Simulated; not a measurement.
## What In2O (model cell, started as cuprite) distorts into

Aim: this structure of In2O (model cell, started as cuprite) is to be tested for unstable modes, and one is followed downhill.

Program: an electronic-structure code. Level of theory: DFT PBEsol, scalar-relativistic, plane waves, PAW. Results are calculated unless marked as measured.

The structure was built from a prototype and need not be the compound's stable phase.

### 1. Starting point

The structure is cubic, space group Pn-3m (No. 224). Conventional cell: a = 5.024 Å, b = 5.024 Å, c = 5.024 Å, α = 90.00°, β = 90.00°, γ = 90.00°. O has 4 In at 2.18 Å nearest. Nearest to In lie 2 O at 2.18 Å. Farther neighbours and most contacts between anions are not listed.

### 2. Phonons on a q mesh

The cell comes from relaxations at this level that are not shown. Stability and thermal properties need the whole zone. Linear response on a 2×2×2 q mesh gives force constants as far as a supercell of that size would.

input.yaml reads:

```yaml
crystal:
  lattice:
    - [5.0239327562, 0.0, 0.0]
    - [0.0, 5.0239327562, 0.0]
    - [0.0, 0.0, 5.0239327562]
  atoms:
    - { symbol: O, position: [0.0, 0.0, 0.0] }
    - { symbol: O, position: [0.5, 0.5, 0.5] }
    - { symbol: In, position: [0.25, 0.25, 0.25] }
    - { symbol: In, position: [0.75, 0.75, 0.25] }
    - { symbol: In, position: [0.75, 0.25, 0.75] }
    - { symbol: In, position: [0.25, 0.75, 0.75] }
kpoints:
  mp_grid: { grid: [8, 8, 8] }
hamiltonian:
  xc: pbesol
scf:
  occupations: { method: methfessel_paxton, width: 0.2 }
output:
  eigenvalues: true
phonons:
  method: dfpt
  qmesh: [2, 2, 2]
  temperatures: { t_max: 1000, t_step: 50 }
  qpath:
    path:
      - [[0.0, 0.0, 0.0], [0.0, 0.5, 0.0], [0.5, 0.5, 0.0], [0.0, 0.0, 0.0], [0.5, 0.5, 0.5], [0.0, 0.5, 0.0]]
      - [[0.5, 0.5, 0.5], [0.5, 0.5, 0.0]]
    npoints: 10
```

Command:

```bash
> dft run input.yaml --threads 8 --pin off --max-ram 14336MiB --backend cpu --events-out ev --progress --plain --runs-dir out
```

Numbers of over 12 decimals in the logs are rounded to 6 here.

The log of the run:

```text
Warning: phonons: the dynamical matrix that this run interpolates holds no multipole term above the dipole-dipole one, and a site of this crystal is no centre of inversion, so its interpolated transverse optical and acoustic branches and sound speeds can stay off near Gamma, and the density of states and the thermodynamics with them. What a run solves at a wave vector of phonons.qpoints, Gamma apart, where the deck admits one, is free of this, and under fd what a larger phonons.supercell samples
Engine: dft, x86_64-unknown-linux-gnu
Pseudopotentials: kind: paw
Pseudopotential: O, paw, valence charge 6, recommended cutoff 420 eV (normal), O.paw
Pseudopotential: In, paw, valence charge 13, recommended cutoff 420 eV (normal), In.paw
Functional definition: PBEsol
  exchange = pbesol_x
  correlation = pbesol_c
Crystal: 6 atoms, lattice volume = 126.804 Å³
Basis set: ecut = 420 eV, 2517 PW (Γ), exchange–correlation on 72×72×72 points (8 copies of the dense FFT grid, shifted against one another)
Bands: 39, of which v1, the nominal top of the filled ones, is band 32 counted from 1 (31 counted from 0)
Symmetry: 48 space group operations
k-points: 35 of 512
Non-local potential: O, projectors of the file, l = 0: 2, l = 1: 2, l = 2: 1
Non-local potential: In, projectors of the file, l = 0: 2, l = 1: 2, l = 2: 2, l = 3: 2
PAW form: soft (Blöchl's): semilocal exchange-correlation on the pseudo side does not see the compensation charge
PAW frozen core: O, regenerated for the run's functional, and the local potential with it (the file was generated under x = pbe(κ = 0.804, μ = 0.219515), c = pbe(β = 0.066725))
PAW frozen core: In, regenerated for the run's functional, and the local potential with it (the file was generated under x = pbe(κ = 0.804, μ = 0.219515), c = pbe(β = 0.066725))
PAW one-centre angular grid: O, 110 points (default); XC on 64 Gauss nodes
PAW one-centre angular grid: In, 590 points (default); XC on 64 Gauss nodes
Initial density: superposition of atomic densities (neutral atoms: chi_scale 0, normalization atom), corrected by the library's trained network
Initial wavefunctions: pseudopotential atomic-orbital guess
Functional: x = pbesol(κ = 0.804, μ = 0.123457), c = pbesol(β = 0.046)
SCF iter   1: F=—  HF=-23220.107093 eV  |F-HF|=—  |Δ(HF+E_count)|=         —  Δρ=1.05e-2  dr2=1.05e-1  ethr=1.77e-3  ⟨swp⟩=7.0  Hψ=5558  notcnv=0
preconditioner: auto → Kerker (q_TF=auto, 2.434 Å⁻¹)  [metal: Δε(μ)=0.031 eV  Ē_g=14.279 eV  σ=0.200 eV  W_gap=0.13  n_scr=26 (ndim 8)  ℏωp=26.4 eV  f_vac=0.000  D(μ)=2.59/eV (n_scr^D=18)]
SCF iter   2: F=—  HF=-23220.084540 eV  |F-HF|=—  |Δ(HF+E_count)|=   2.26e-2  S|Δr|=    0.00e0  Δρ=4.43e-3  dr2=1.99e-2  ethr=1.64e-4  ⟨swp⟩=2.0  Hψ=2751  notcnv=0
SCF iter   3: F=—  HF=-23220.081403 eV  |F-HF|=—  |Δ(HF+E_count)|=   3.14e-3  S|Δr|=    0.00e0  Δρ=1.16e-3  dr2=1.60e-3  ethr=3.11e-5  ⟨swp⟩=3.0  Hψ=2514  notcnv=0
SCF iter   4: F=—  HF=-23220.081311 eV  |F-HF|=—  |Δ(HF+E_count)|=   9.22e-5  S|Δr|=    0.00e0  Δρ=1.69e-4  dr2=3.99e-5  ethr=2.49e-6  ⟨swp⟩=1.2  Hψ=1497  notcnv=0
SCF iter   5: F=—  HF=-23220.081315 eV  |F-HF|=—  |Δ(HF+E_count)|=   4.47e-6  S|Δr|=    0.00e0  Δρ=3.74e-5  dr2=1.62e-6  ethr=6.24e-8  ⟨swp⟩=2.1  Hψ=2446  notcnv=0
SCF iter   6: F=—  HF=-23220.081315 eV  |F-HF|=—  |Δ(HF+E_count)|=   1.66e-7  S|Δr|=    0.00e0  Δρ=9.71e-6  dr2=1.73e-7  ethr=2.53e-9  ⟨swp⟩=2.5  Hψ=2437  notcnv=0
SCF iter   7: F=—  HF=-23220.081315 eV  |F-HF|=—  |Δ(HF+E_count)|=   3.94e-8  S|Δr|=    0.00e0  Δρ=2.79e-6  dr2=1.17e-8  ethr=2.70e-10  ⟨swp⟩=2.5  Hψ=2160  notcnv=0
SCF iter   8: F=—  HF=-23220.081315 eV  |F-HF|=—  |Δ(HF+E_count)|=  8.73e-10  S|Δr|=    0.00e0  Δρ=7.53e-7  dr2=9.22e-10  ethr=1.83e-11  ⟨swp⟩=2.3  Hψ=2345  notcnv=0
SCF iter   9: F=—  HF=-23220.081315 eV  |F-HF|=—  |Δ(HF+E_count)|=  1.42e-10  S|Δr|=    0.00e0  Δρ=1.36e-7  dr2=3.12e-11  ethr=1.44e-12  ⟨swp⟩=2.1  Hψ=2338  notcnv=0
SCF iter  10: F=-23220.081315 eV  HF=-23220.081315 eV  |F-HF|=3.64e-12  |Δ(HF+E_count)|=  3.64e-12  S|Δr|=    0.00e0  Δρ=3.52e-8  dr2=2.80e-12  ethr=1.00e-12  ⟨swp⟩=9.7  Hψ=6128  notcnv=0
SCF 1 converged in 10 iterations: F = -23220.081315 eV  dr2 = 2.80e-12
  greatest PAW one-centre occupation: 0.986 electrons in one spin orbital (limit 2), on the In atom at site 2 (counted from 0), in its partial waves of l = 2
Initial density: read from a saved state, or passed on in memory by an earlier SCF of this step, an earlier step, the calling program or the single point that the run made first
iter 1 solved again at ethr=1.68e-8 eV; its pass at ethr=3.10e-3 eV (dr2=1.07e-5 eV) is discarded
SCF iter   1: F=—  HF=-23220.081312 eV  |F-HF|=—  |Δ(HF+E_count)|=         —  Δρ=2.28e-7  dr2=3.72e-11  ethr=1.68e-8  ⟨swp⟩=3.5  Hψ=9546  notcnv=0
eigensolver tolerance schedule: the retry pair's looser diagonalisation over-reported the residual by 288201.45 of it (diagonalisation noise at an unbounded share of the residual, at the tolerance the schedule requests for it); recorded, not acted on — ethr = c·dr2/N_el stays at c = 1.0e-1
preconditioner: auto → Kerker (q_TF=auto, 2.434 Å⁻¹)  [metal: Δε(μ)=0.078 eV  Ē_g=14.386 eV  σ=0.200 eV  W_gap=0.32  n_scr=26 (ndim 8)  ℏωp=26.4 eV  f_vac=0.000  D(μ)=2.52/eV (n_scr^D=18)]
SCF iter   2: F=—  HF=-23220.081315 eV  |F-HF|=—  |Δ(HF+E_count)|=   3.46e-6  S|Δr|=    0.00e0  Δρ=1.49e-7  dr2=2.04e-11  ethr=1.00e-12  ⟨swp⟩=3.1  Hψ=3440  notcnv=0
SCF iter   3: F=-23220.081315 eV  HF=-23220.081315 eV  |F-HF|=1.09e-11  |Δ(HF+E_count)|=    0.00e0  S|Δr|=    0.00e0  Δρ=9.40e-8  dr2=8.66e-12  ethr=1.00e-12  ⟨swp⟩=4.1  Hψ=3981  notcnv=0
SCF 2 converged in 3 iterations: F = -23220.081315 eV  dr2 = 8.66e-12
phonons: the bands overlap, so this run is a metal and interpolates without the dipole-dipole term. If the crystal is really an insulator or semiconductor, its LO-TO splitting is missing
NSCF: frozen V_eff on 35 k-points
NSCF: frozen V_eff on 150 k-points
DFPT response loops at q = (0, 0, 0) (fractional): preconditioner auto → Kerker (q_TF=auto, 2.434 Å⁻¹) (partly filled bands, converged f_vac=0.000); β = 1.00, the filter's whole step (`scf.mixing.beta` (0.50) is not read by the response loops under this deck's `scf.mixing.preconditioner`; to damp them name `kerker` or `kerker_dos`, under which they read `scf.mixing.beta`, and type it under 1.00, their step now; both keys bind the ground state too); Broyden in place of MSR1
NSCF: frozen V_eff on 520 k-points
DFPT response loops at q = (0, 0, -0.5) (fractional): mixed as the last ones told, above
NSCF: frozen V_eff on 520 k-points
DFPT response loops at q = (0, -0.5, -0.5) (fractional): mixed as the last ones told, above
NSCF: frozen V_eff on 300 k-points
DFPT response loops at q = (-0.5, -0.5, -0.5) (fractional): mixed as the last ones told, above
SCF converged after 10 iterations
Stability not checked: this state was not tested for a lower state beside it, because cold or Methfessel-Paxton smearing, or corrected tetrahedra, fill the levels in a way that the test cannot read (fill_not_monotonic; see scf.lower_state_search)
Free energy (F): -23220.081315 eV
Harris-Foulkes:  -23220.081315 eV  (|F-HF|=3.64e-12)
Internal energy: -23220.089060 eV  (E = F + TS)
E sigma→0 (E₀):  -23220.083252 eV
Entropy (-TS):   0.007744 eV (1.291 meV/atom)
Fermi energy:    8.846321 eV
--- Per-component energies (eV) ---
  E_band       = -163.598250
  E_kinetic    = 1318.491186
  E_local      = -5409.655601  (includes V_loc(G=0)·N_el)
  E_nonlocal   = 1574.548197
  E_hartree    = 2109.865780
  E_xc         = -995.265216
  E_vxc        = -580.900799  (∫ρ·V_xc dr)
  E_paw        = -16643.297020  (= ΣΔE_a)
  E_vpaw       = -1285.817587  (= ΣTr[D̂ρ^β])
  E_aug_tail   = 0.004834  (compensation charges beyond the density's cutoff)
  E_ewald      = -5175.795405
  E_core_change = 1.014186  (= ΣΔE_core)
  E_smearing   = 0.007744  (= −TS)
  E_closure    = -0.000000  (closes the sum)
  Σ components = -23220.081315   (vs F -23220.081315, Δ=0.00e0)
--- Band table (eV; the first three rows and the last of 35) ---
  k-point 0: bands = [... 28 lower, 3.9810, 7.0398, 7.0398, 10.2000, 10.2000, 10.2000, 12.3530, 12.3530, ... 3 higher]
  k-point 1: bands = [... 28 lower, 4.2981, 7.1549, 7.2714, 10.0001, 10.1113, 10.1113, 11.7973, 12.2075, ... 3 higher]
  k-point 2: bands = [... 28 lower, 4.9540, 7.4958, 7.5365, 9.9080, 9.9080, 9.9297, 10.7599, 11.9247, ... 3 higher]
  k-point 34: bands = [... 28 lower, 8.0979, 8.1364, 8.1364, 8.1364, 8.5423, 8.5423, 8.5423, 10.9316, ... 3 higher]
--- Phonons (Γ-DFPT): 2 representative perturbations + reference (Σ response iterations 7) ---
  ASR residual: 1.409e-5 → 0.000e0 eV/Å²; symmetrization residual: 3.128e-6 eV/Å²
  ASR residual per site (eV/Å²): 1.41e-5 1.41e-5 4.28e-6 4.28e-6 4.28e-6 4.28e-6
  Γ frequencies (cm⁻¹): -86.65 -86.65 -86.65 -80.65 -80.65 -80.65 -79.78 -79.78 0.00 0.00 0.00 179.08 179.08 179.08 215.06 314.06 314.06 314.06
--- Phonons (arbitrary-q DFPT): 4 irreducible q on the 2×2×2 mesh ---
  q = [0.0000, 0.0000, 0.0000] (star 1, of the zone-centre solve; hermiticity 1.27e-6, symmetrization 1.03e-12): -86.65 -86.65 -86.65 -80.65 -80.65 -80.65 -79.78 -79.78 -0.00 -0.00 0.00 179.08 179.08 179.08 215.06 314.06 314.06 314.06
  q = [0.0000, 0.0000, -0.5000] (star 3, 4 solved perturbations in 610 linear systems a pass and spin channel, the states on 260 of 512 k-point pairs; hermiticity 1.16e-6, symmetrization 2.01e-12): -208.70 -208.70 -91.73 -91.73 -80.63 -80.63 -60.82 -60.82 -40.59 -40.59 -32.16 -32.16 117.75 117.75 243.43 243.43 330.01 330.01
  q = [0.0000, -0.5000, -0.5000] (star 3, 4 solved perturbations in 610 linear systems a pass and spin channel, the states on 260 of 512 k-point pairs; hermiticity 1.50e-6, symmetrization 8.38e-13): -152.35 -152.35 -135.16 -135.16 -78.60 -78.60 -67.33 -67.33 41.00 41.00 53.74 53.74 54.80 54.80 218.48 218.48 346.01 346.01
  q = [-0.5000, -0.5000, -0.5000] (star 1, 2 solved perturbations in 225 linear systems a pass and spin channel, the states on 150 of 512 k-point pairs; hermiticity 9.41e-7, symmetrization 3.57e-12): -92.96 -92.96 -92.96 -82.87 -82.87 -82.87 -42.99 -42.99 61.33 61.33 61.33 175.89 175.89 175.89 222.17 347.50 347.50 347.50
  sum rule: each row above includes the acoustic sum rule's correction from the zone centre's row sums; it moved no ω² by more than (0.49 cm⁻¹)²
  mesh force constants: q→R imaginary residual 2.68e-17; ASR residual 1.409e-5 → 0.000e0 eV/Å²; symmetrization residual 7.994e-15 eV/Å²
  interpolated dispersion: 62 rows × 18 modes
  density of states and harmonic sums: on the 12×12×12 q-mesh, interpolated from the force constants of a 2×2×2 supercell (no non-analytic term)
  largest difference from the sums on the solved wave vectors: F 1.57e-1 eV, S 1.86e-4 and C_V 4.14e-5 eV/K
  zero-point energy: 0.091846 eV/cell   skipped modes (ω ≤ 0): 800, of them read as no rigid motion or as one in doubt: 797 (9.542e0 modes/cell left out, lowest -208.70 cm⁻¹)   left out of the sums: 5.30e-1 of the cell's modes: C_V's classical limit lies that fraction below 3 k_B per atom; for a crystal, a wire or a layer, F and S can be off by more, and a phonons.interpolated_qmesh denser along its periods is the remedy for the sampling
```

Elapsed: 2.2 min, on 8 threads of Intel Xeon Platinum 8488C (Sapphire Rapids), shared host; peak memory 3.5 GiB.

In the SCF lines HF is the Harris–Foulkes energy and dr2 the Hartree energy of the density residual, in eV; the loop may stop once dr2 is under the threshold and the program's other checks hold. Hψ counts applications of the Hamiltonian.

This step gave:

| Quantity | Value |
| --- | --- |
| volume per atom | 21.13 Å³ |
| gap on the k-mesh | 0 eV |
| sum-rule residual before enforcement | 1.41e-5 eV/Å² |
| lowest frequency on the path | -208.7 cm⁻¹ |
| point group | m-3m |
| highest frequency on the path or at a solved wavevector | 348.1 cm⁻¹ |
| highest optical mode at the zone centre (no LO-TO term) | 314.1 cm⁻¹ |
| lowest optical zone-centre mode | -86.65 cm⁻¹ |
| lowest mode on the q mesh (acoustic modes at Γ apart) | -208.7 cm⁻¹ |

Frequencies (cm⁻¹) solved at each irreducible wavevector; negative means imaginary. Frequencies by wavevector, by row:

| q in reciprocal lattice units | star | mode 1 | mode 2 | mode 3 | mode 4 | mode 16 | mode 17 | mode 18 |
| --- | --- | --- | --- | --- | --- | --- | --- | --- |
| 0 0 0 | 1 | -86.7 | -86.7 | -86.7 | -80.7 | 314.1 | 314.1 | 314.1 |
| 0 0 -0.5 | 3 | -208.7 | -208.7 | -91.7 | -91.7 | 243.4 | 330 | 330 |
| 0 -0.5 -0.5 | 3 | -152.3 | -152.3 | -135.2 | -135.2 | 218.5 | 346 | 346 |
| -0.5 -0.5 -0.5 | 1 | -93 | -93 | -93 | -82.9 | 347.5 | 347.5 | 347.5 |

Interpolated from a 2×2×2 q mesh. Phonon branches along the path, in cm⁻¹:

| point | branch 1 | branch 2 | branch 3 | branch 4 | branch 15 | branch 16 | branch 17 | branch 18 |
| --- | --- | --- | --- | --- | --- | --- | --- | --- |
| Γ | -87 | -87 | -87 | -81 | 215 | 314 | 314 | 314 |
| halfway | -136 | -136 | -87 | -87 | 218 | 290 | 327 | 327 |
| X | -209 | -209 | -92 | -92 | 243 | 243 | 330 | 330 |
| halfway | -194 | -194 | -100 | -100 | 234 | 234 | 336 | 336 |
| M | -152 | -152 | -135 | -135 | 218 | 218 | 346 | 346 |
| halfway | -176 | -131 | -106 | -88 | 211 | 288 | 320 | 336 |
| Γ | -87 | -87 | -87 | -81 | 215 | 314 | 314 | 314 |
| halfway | -149 | -119 | -119 | -88 | 210 | 313 | 324 | 324 |
| R | -93 | -93 | -93 | -83 | 222 | 348 | 348 | 348 |
| halfway | -160 | -136 | -106 | -102 | 218 | 290 | 327 | 344 |
| X | -209 | -209 | -92 | -92 | 243 | 243 | 330 | 330 |
| jump to R | -93 | -93 | -93 | -83 | 222 | 348 | 348 | 348 |
| halfway | -113 | -113 | -105 | -81 | 217 | 292 | 348 | 348 |
| M | -152 | -152 | -135 | -135 | 218 | 218 | 346 | 346 |

Symmetry leaves 4 wavevectors to solve. The lowest mode among them, the acoustic zeros apart, lies at q = (0, 0, -0.5) and is imaginary, 208.7i cm⁻¹, so the energy falls along it.

### 3. The mode frozen in, largest atomic shift 0 Å

The mode followed lies at q = (0, 0, -0.5) with frequency 208.7i cm⁻¹ and is 2-fold degenerate, the softest among the wavevectors solved. At small amplitude the distorted cell has space group no. 64 by a symmetry search on the positions. The undistorted cell that holds it gives the zero of energy on the same k mesh.

System of this step: In2O (model cell, started as cuprite). It takes space group Pn-3m (No. 224, cubic). The conventional cell has a = 5.024 Å, b = 5.024 Å, c = 5.024 Å, α = 90.00°, β = 90.00°, γ = 90.00°. O has 4 In at 2.18 Å nearest. In has 2 O at 2.18 Å nearest. Farther neighbours and most contacts between anions are not listed.

input.yaml reads:

```yaml
crystal:
  lattice:
    - [5.0239327562, 0.0, 0.0]
    - [0.0, 5.0239327562, 0.0]
    - [0.0, 0.0, 10.0478655124]
  atoms:
    - { symbol: O, position: [0.0, 0.0, 0.0] }
    - { symbol: O, position: [0.0, 0.0, 0.5] }
    - { symbol: O, position: [0.5, 0.5, 0.25] }
    - { symbol: O, position: [0.5, 0.5, 0.75] }
    - { symbol: In, position: [0.25, 0.25, 0.125] }
    - { symbol: In, position: [0.25, 0.25, 0.625] }
    - { symbol: In, position: [0.75, 0.75, 0.125] }
    - { symbol: In, position: [0.75, 0.75, 0.625] }
    - { symbol: In, position: [0.75, 0.25, 0.375] }
    - { symbol: In, position: [0.75, 0.25, 0.875] }
    - { symbol: In, position: [0.25, 0.75, 0.375] }
    - { symbol: In, position: [0.25, 0.75, 0.875] }
kpoints:
  mp_grid: { grid: [8, 8, 4] }
hamiltonian:
  xc: pbesol
scf:
  occupations: { method: methfessel_paxton, width: 0.2 }
output:
  forces: true
  stress: true
  eigenvalues: true
```

The log of the run:

```text
[...]
Crystal: 12 atoms, lattice volume = 253.607 Å³
Basis set: ecut = 420 eV, 5013 PW (Γ), exchange–correlation on 72×72×144 points (8 copies of the dense FFT grid, shifted against one another)
Bands: 77, of which v1, the nominal top of the filled ones, is band 64 counted from 1 (63 counted from 0)
Symmetry: 32 space group operations
[...]
k-points: 45 of 256
[...]
k-point 0: bands = [... 60 lower, 7.0398, 8.8007, 8.8007, 9.6450, 9.6450, 10.2000, 10.2000, 10.2000, ... 9 higher]
  k-point 1: bands = [... 60 lower, 7.2714, 8.0507, 9.7192, 9.7193, 9.7193, 10.0001, 10.1114, 10.1114, ... 9 higher]
  k-point 2: bands = [... 60 lower, 7.5365, 7.5365, 9.9081, 9.9081, 9.9081, 9.9081, 9.9298, 9.9298, ... 9 higher]
  k-point 44: bands = [... 60 lower, 8.3943, 8.3943, 8.3943, 8.3943, 8.8213, 8.8213, 8.8213, 8.8213, ... 9 higher]
[key lines of the parts left out:]
SCF converged after 7 iterations
Free energy (F): -46440.162631 eV
Fermi energy:    8.846346 eV
P = ⅓ Tr σ = -0.0019 GPa (-0.019 kbar)
```

Wall time 4.1 s (8 threads); peak memory 1.5 GiB.

This step gave:

- pressure: -0.001851 GPa
- energy from the undistorted cell: 0 meV/atom

The run ends at a pressure of 0.00 GPa.

### 4. The mode frozen in, largest atomic shift 0.22 Å

The atoms are moved along the unstable eigenvector, the largest shift by 0.22 Å, with the cell fixed.

input.yaml reads:

```yaml
crystal:
  lattice:
    - [5.0239327562, 0.0, 0.0]
    - [0.0, 5.0239327562, 0.0]
    - [0.0, 0.0, 10.0478655124]
  atoms:
    - { symbol: O, position: [-0.0309644853, 0.0309644853, 0.0] }
    - { symbol: O, position: [0.0309644853, -0.0309644853, 0.5] }
    - { symbol: O, position: [0.4690355147, 0.5309644853, 0.25] }
    - { symbol: O, position: [0.5309644853, 0.4690355147, 0.75] }
    - { symbol: In, position: [0.2523019292, 0.2476980708, 0.125] }
    - { symbol: In, position: [0.2476980708, 0.2523019292, 0.625] }
    - { symbol: In, position: [0.7523019292, 0.7476980708, 0.125] }
    - { symbol: In, position: [0.7476980708, 0.7523019292, 0.625] }
    - { symbol: In, position: [0.75, 0.25, 0.375] }
    - { symbol: In, position: [0.75, 0.25, 0.875] }
    - { symbol: In, position: [0.25, 0.75, 0.375] }
    - { symbol: In, position: [0.25, 0.75, 0.875] }
kpoints:
  mp_grid: { grid: [8, 8, 4] }
hamiltonian:
  xc: pbesol
scf:
  occupations: { method: methfessel_paxton, width: 0.2 }
output:
  forces: true
  stress: true
  eigenvalues: true
```

The log of the run:

```text
[...]
Crystal: 12 atoms, lattice volume = 253.607 Å³
Basis set: ecut = 420 eV, 5013 PW (Γ), exchange–correlation on 72×72×144 points (8 copies of the dense FFT grid, shifted against one another)
Bands: 77, of which v1, the nominal top of the filled ones, is band 64 counted from 1 (63 counted from 0)
Symmetry: 8 space group operations
[...]
k-points: 63 of 256
[...]
k-point 0: bands = [... 60 lower, 7.0862, 8.7130, 8.8227, 9.1473, 9.6259, 10.2360, 10.2886, 10.8326, ... 9 higher]
  k-point 1: bands = [... 60 lower, 7.2687, 8.0293, 9.2262, 9.6281, 9.6977, 10.1775, 10.1914, 10.6242, ... 9 higher]
  k-point 2: bands = [... 60 lower, 7.4793, 7.4793, 9.5937, 9.5937, 9.8645, 9.8645, 10.4240, 10.4240, ... 9 higher]
  k-point 62: bands = [... 60 lower, 8.2905, 8.2905, 8.3680, 8.3680, 8.7925, 8.7925, 9.0590, 9.0590, ... 9 higher]
[key lines of the parts left out:]
SCF converged after 8 iterations
Free energy (F): -46440.268380 eV
Fermi energy:    8.893602 eV
P = ⅓ Tr σ = 1.3780 GPa (13.780 kbar)
```

The job ended after 6.1 s (8 threads; peak memory 1.7 GiB; 46 s of CPU time).

Numbers from this step:

```yaml
pressure: 1.378 GPa
energy_from_the_undistorted_cell: -8.595 meV/atom
```

The energy, extrapolated to zero smearing, is -8.60 meV/atom against the undistorted cell.

The run ends at a pressure of 1.38 GPa, with forces up to 0.26 eV/Å.

(Part 1 of 3 ends here.)

[Logs are printed without paths, hosts, clocks, repeated set-up lines and the standing remarks that a program may print on its own settings, such as how far it seeks lower states.]

[Hosts, paths, dates, database ids (printed as entryN), source tags and the programs' standing remarks are cut or masked in the printed files.]
